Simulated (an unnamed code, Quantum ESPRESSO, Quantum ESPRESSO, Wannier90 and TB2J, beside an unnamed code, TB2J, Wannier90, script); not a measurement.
## TB2J couplings of 1 ML V on Pt(111), fcc site, 1 substrate layers against the force theorem without a model

Aim: the exchange couplings of 1 ML V on Pt(111), fcc site, 1 substrate layers from a Wannier model by TB2J, checked against a sum over the plane-wave states themselves.

Main program and level: Quantum ESPRESSO, Wannier90 and TB2J, beside the unnamed code; PBEsol, plane waves, collinear spins.

This account leaves out most program logs.

In doubt: couplings from runs with rigid moments are approximate, which would bear on exchange couplings and what follows from them.

## Step 1: Set-up

The cell holds 2 atoms: 1 Pt and 1 V. Its edges and angles: a = 2.773 Å, b = 2.773 Å, c = 16.207 Å, α = 90.0°, β = 90.0°, γ = 120.0°. pseudomorphic film on a typed substrate lattice, hard-sphere layer spacings, unrelaxed, 14 A of vacuum. Vacuum lies along c.

 

## Step 2: Self-consistent run

Isotropic couplings come from the two spin channels of a collinear state, so this run has no spin–orbit coupling. It also sets the energy scale for the windows.

Starting order: parallel moments.

File scf.in:

```
&control
  calculation = 'scf', prefix = 'w', outdir = './tmp', pseudo_dir = './pseudo'
/
&system
  ibrav = 0, nat = 2, ntyp = 2
  ecutwfc = 71
  occupations = 'smearing', smearing = 'fd', degauss = 0.003675
  nbnd = 29
  nspin = 2
  starting_magnetization(1) = 0.050
  starting_magnetization(2) = 0.173
/
&electrons
  conv_thr = 1e-09, mixing_beta = 0.4, mixing_mode = 'plain', electron_maxstep = 100
/
CELL_PARAMETERS angstrom
 2.77313100 0.00000000 0.00000000
 -1.38656600 2.40160200 0.00000000
 0.00000000 0.00000000 16.20697600
ATOMIC_SPECIES
 Pt 1.0 Pt.upf
 V 1.0 V.upf
ATOMIC_POSITIONS crystal
 Pt 0.00000000 0.00000000 0.43191300
 V 0.66666700 0.33333300 0.56808700
K_POINTS automatic
 9 9 1 0 0 0
```

The run is started by

```bash
OMP_NUM_THREADS=1 mpirun -n 2 pw.x -nk 2 -in scf.in > scf.out
```

This step gave:

| Quantity | Value |
| --- | --- |
| Fermi energy | 2.030 eV |
| magnetization | 0.75 μB |
| absolute magnetization | 0.82 μB |

Spin moment in the sphere by atom:

| atom | spin moment in the sphere (μB) |
| --- | --- |
| Pt1 | -0.033 |
| V2 | 0.573 |

The largest moment ends at 0.57 μB, far under the largest typed one.

## Step 3: States on the Wannier mesh

This interface needs every point of a uniform mesh, without symmetry, and many empty states for the outer window.

File nscf.in:

```
&control
  calculation = 'nscf', prefix = 'w', outdir = './tmp', pseudo_dir = './pseudo', verbosity = 'low'
/
&system
  ibrav = 0, nat = 2, ntyp = 2
  ecutwfc = 71
  occupations = 'smearing', smearing = 'fd', degauss = 0.003675
  nbnd = 89
  nspin = 2
  starting_magnetization(1) = 0.050
  starting_magnetization(2) = 0.173
  nosym = .true., noinv = .true.
/
&electrons
  conv_thr = 1e-09, mixing_beta = 0.4, mixing_mode = 'plain', electron_maxstep = 100, diago_full_acc = .true.
/
CELL_PARAMETERS angstrom
 2.77313100 0.00000000 0.00000000
 -1.38656600 2.40160200 0.00000000
 0.00000000 0.00000000 16.20697600
ATOMIC_SPECIES
 Pt 1.0 Pt.upf
 V 1.0 V.upf
ATOMIC_POSITIONS crystal
 Pt 0.00000000 0.00000000 0.43191300
 V 0.66666700 0.33333300 0.56808700
K_POINTS crystal
36
 0.0000000000 0.0000000000 0.0000000000 0.02777778
 0.0000000000 0.1666666667 0.0000000000 0.02777778
 0.0000000000 0.3333333333 0.0000000000 0.02777778
 ... (the rest of the uniform mesh)
```

The run is started by

```bash
OMP_NUM_THREADS=1 mpirun -n 2 pw.x -nk 2 -in nscf.in > nscf.out
```

## Step 4: The interface to Wannier90, spin up

Overlaps and projections are written for Wannier90; the same call with spin_component = 'down' serves the other channel.

File pw2wan.in:

```
&inputpp
  outdir = './tmp', prefix = 'w', seedname = 'w_up'
  write_mmn = .true., write_amn = .true., spin_component = 'up'
/
```

The run is started by

```bash
OMP_NUM_THREADS=1 mpirun -n 2 pw2wannier90.x -in pw2wan.in > pw2wannier90_up.out
```

## Step 5: Wannier90, spin up

Wannier90 first disentangles the subspace, then fixes the gauge.

File w_up.win:

```
num_wann = 18
num_bands = 81
exclude_bands = 1-8
dis_win_max = 41.19
dis_froz_max = 5.03
dis_num_iter = 200
dis_conv_tol = 1e-7
dis_mix_ratio = 0.8
num_iter = 100
conv_tol = 1e-6
conv_window = 4
num_print_cycles = 50
guiding_centres = true
write_hr = true
write_xyz = true
begin projections
f=0.000000,0.000000,0.431913:s;p;d
f=0.666667,0.333333,0.568087:s;p;d
end projections
begin unit_cell_cart
ang
 2.77313100 0.00000000 0.00000000
 -1.38656600 2.40160200 0.00000000
 0.00000000 0.00000000 16.20697600
end unit_cell_cart
begin atoms_frac
Pt 0.00000000 0.00000000 0.43191300
V 0.66666700 0.33333300 0.56808700
end atoms_frac
mp_grid = 6 6 1
begin kpoints
 0.0000000000 0.0000000000 0.0000000000
 0.0000000000 0.1666666667 0.0000000000
 0.0000000000 0.3333333333 0.0000000000
 ... (the rest of the uniform mesh)
end kpoints
```

The run is started by

```bash
OMP_NUM_THREADS=1 mpirun -n 2 wannier90.x w_up > wannier90_up.out
```

Hardware: 2 MPI ranks.

Wannier90's subspace iteration was stopped at its cap, which is common practice; the check of the interpolation is the first test of the model.

Numbers from this step:

- gauge-invariant spread: 14.64 Å²
- diagonal spread: 0.03026 Å²
- off-diagonal spread: 2.957 Å²
- total spread: 17.63 Å²

Interpolated by postw90 (geninterp) along a path through the zone, the model misses the run's bands near the Fermi energy by 7.9 meV r.m.s. (32 meV at most).

## Step 6: Subspace and localisation, spin down

w_dn.win is the same file as w_up.win; the overlaps are those of the other spin channel.

The run is started by

```bash
OMP_NUM_THREADS=1 mpirun -n 2 wannier90.x w_dn > wannier90_dn.out
```

Wannier90's subspace iteration was stopped at its cap, which is common practice; the check of the interpolation is the first test of the model.

Read from the output:

* gauge-invariant spread: 14.31 Å²
* diagonal spread: 0.02418 Å²
* off-diagonal spread: 3.016 Å²
* total spread: 17.35 Å²

Interpolated by postw90 (geninterp) along a path through the zone, the model misses the run's bands near the Fermi energy by 8.9 meV r.m.s. (54 meV at most).

## Step 7: Couplings by TB2J, mesh 9×9×1

TB2J builds Green's functions from the two spin models and rotates the on-site exchange splitting of each magnetic atom.

The run is started by

```bash
OMP_NUM_THREADS=1 wann2J.py --posfile POSCAR --efermi 2.0298 --kmesh 9 9 1 --elements Pt V --prefix_up w_up --prefix_down w_dn --emin -9.4 --nz 60 --rcut 8 --np 1 --output_path TB2J_results > tb2j.out
```

Hardware: 1 MPI rank.

exchange.out, its first lines:

```text
==========================================================================================
Information:
Exchange parameters generated by TB2J 0.9.22
 Input from collinear Wannier90 data.
 Tight binding data from ./.
 Prefix of wannier function files:w_up and w_dn.
Warning: Please check if the noise level of Wannier function Hamiltonian to make sure it is much smaller than the exchange values.

Wannier90 WS interpolation: global ndegen Wigner-Seitz weights (scheme 1).

==========================================================================================
Cell (Angstrom):
2.77313100  0.00000000  0.00000000
-1.38656600  2.40160200  0.00000000
0.00000000  0.00000000  16.20697600

==========================================================================================
Atoms:
(Note: charge and magmoms only count the wannier functions.)
Atom number        x             y             z       w_charge  w_magmom
Pt1             0.00000000    0.00000000    7.00000363   10.2943    0.0025
V1              1.38656672    0.80053320    9.20697237    4.6908    0.7456
Total                                                    14.9851    0.7480

==========================================================================================
Orbitals used in decomposition:
The name of the orbitals for the decomposition:
Pt1 : ['orb_1', 'orb_2', 'orb_3', 'orb_4', 'orb_5', 'orb_6', 'orb_7', 'orb_8', 'orb_9']
V1 : ['orb_1', 'orb_2', 'orb_3', 'orb_4', 'orb_5', 'orb_6', 'orb_7', 'orb_8', 'orb_9']

==========================================================================================
Exchange:
    i      j          R        J_iso(meV)          vector          distance(A)
----------------------------------------------------------------------------------------
   Pt1   V1    ( -1,   0,   0)  0.8066   (-1.387,  0.801,  2.207)  2.727
J_iso:  0.8066
Combined J tensor (meV) [J = Jiso*I + DMI_antisymmetric + Jani_symmetric]:
[[0.807 0.    0.   ]
 [0.    0.807 0.   ]
 [0.    0.    0.807]]
----------------------------------------------------------------------------------------
   V1    Pt1   (  1,   0,   0)  0.8066   ( 1.387, -0.801, -2.207)  2.727
J_iso:  0.8066
Combined J tensor (meV) [J = Jiso*I + DMI_antisymmetric + Jani_symmetric]:
[[0.807 0.    0.   ]
 [0.    0.807 0.   ]
 [0.    0.    0.807]]
----------------------------------------------------------------------------------------
   Pt1   V1    (  0,   0,   0)  0.6669   ( 1.387,  0.801,  2.207)  2.727
J_iso:  0.6669
Combined J tensor (meV) [J = Jiso*I + DMI_antisymmetric + Jani_symmetric]:
[[0.667 0.    0.   ]
 [0.    0.667 0.   ]
 [0.    0.    0.667]]
----------------------------------------------------------------------------------------
   V1    Pt1   (  0,   0,   0)  0.6669   (-1.387, -0.801, -2.207)  2.727
J_iso:  0.6669
Combined J tensor (meV) [J = Jiso*I + DMI_antisymmetric + Jani_symmetric]:
[[0.667 0.    0.   ]
 [0.    0.667 0.   ]
```

## Step 8: The force theorem without a model

The same theorem can be summed over the plane-wave states with the whole exchange field, which needs no model and serves as the reference.

File input.yaml:

```yaml
crystal:
  lattice:
    - [2.773131, 0.0, 0.0]
    - [-1.386566, 2.401602, 0.0]
    - [0.0, 0.0, 16.206976]
  atoms:
    - { symbol: Pt, position: [0.0, 0.0, 0.431913], spin: 0.6 }
    - { symbol: V, position: [0.666667, 0.333333, 0.568087], spin: 1.5 }
magnetization:
  spin_polarized: true
kpoints:
  mp_grid: { grid: [9, 9, 1] }
scf:
  occupations: { method: fermi_dirac, width: 0.1 }
  max_iter: 120
hamiltonian:
  xc: pbesol
output:
  eigenstates:
    nscf_kmesh: { grid: [11, 11, 1] }
    top_band: c46
    exchange_couplings: { magnetic: [{ species: Pt }, { species: V }], moments: rigid }
```

The run is started by

```bash
dft run input.yaml --threads 2 --pin off --max-ram 5120MiB --backend cpu --events-out ev --progress --plain --runs-dir out
```

The job ended after 20 s (2 threads; peak memory 0.44 GiB; 40 s of CPU time).

Both sets by shell (meV; means, or a range where the pairs of a shell differ clearly):

| pair | distance (Å) | pairs | TB2J | without a model |
| --- | --- | --- | --- | --- |
| Pt-V opposed | 2.727 | 6 | -0.117 to 0.807 | 0.0570 |
| Pt-Pt | 2.773 | 6 | -0.208 to -0.138 | 0.00361 |
| V-V | 2.773 | 6 | -2.29 to -1.42 | 0.566 |
| Pt-V opposed | 3.889 | 6 | -0.0758 to 0.262 | 0.00514 |
| Pt-V opposed | 4.776 | 12 | -0.273 to 0.324 | 0.00217 |
| Pt-Pt | 4.803 | 6 | -0.0075 to 0.132 | 1.4e-4 |
| V-V | 4.803 | 6 | 0.0587 to 0.103 | 0.136 |
| Pt-Pt | 5.546 | 6 | 0.0348 to 0.227 | 9.8e-5 |

## Step 9: Summary of results

| Property | Result |
| --- | --- |
| J of V-V at 2.773 Å, TB2J (E = −Σ J e·e, ordered pairs) | -2.29 to -1.42 meV |
| J of V-V at 2.773 Å, without a model | 0.566 meV |
| r.m.s. difference over the listed pairs | 412 % of the reference |

What this shows: For the strongest shell of the reference, V-V at 2.773 Å, TB2J gives -2.29 to -1.42 meV and the sum without a model 0.566 meV; over all listed pairs the two differ by 412 % of the reference (r.m.s.). Bonds that the symmetry of this state makes equal differ in TB2J by up to 40 % of its largest coupling, so the Wannier model or TB2J's handling of it breaks the symmetry, and the couplings can't be used. TB2J takes the on-site part of the exchange splitting and leaves out spin-dependent hoppings, so its couplings hang on the Wannier functions; known faults of TB2J with misplaced Wannier centres can add to a miss. The reference is free of that choice, but its convergence in the mesh wasn't tested. Potentials (norm-conserving and PAW), meshes and smearings (0.05 and 0.1 eV) differ too, and the largest site moments are 0.57 and 0.36 μB. Pt holds only a small induced moment, for which a rigid rotation means little. Both rotate rigid moments at a frozen potential, which can miss size and sign. The run left the typed order; the couplings belong to the state that it reached.

[Logs and program files are shortened in this print: banners, set-up blocks, solver, clock and traceback lines can be left out without a mark of their own.]

[Logs are printed without paths, hosts, clocks, repeated set-up lines and the standing remarks that a program may print on its own settings, such as how far it seeks lower states.]

[Hosts, paths, dates, database ids (printed as entryN), source tags and the programs' standing remarks are cut or masked in the printed files.]

[Where a cell is said to come from a database of computed structures, the database is the Materials Project.]

[Lattice constants of own cells that a recipe calls measured were typed without a cited source.]

[This study's Quantum ESPRESSO runs used version 7.5.]
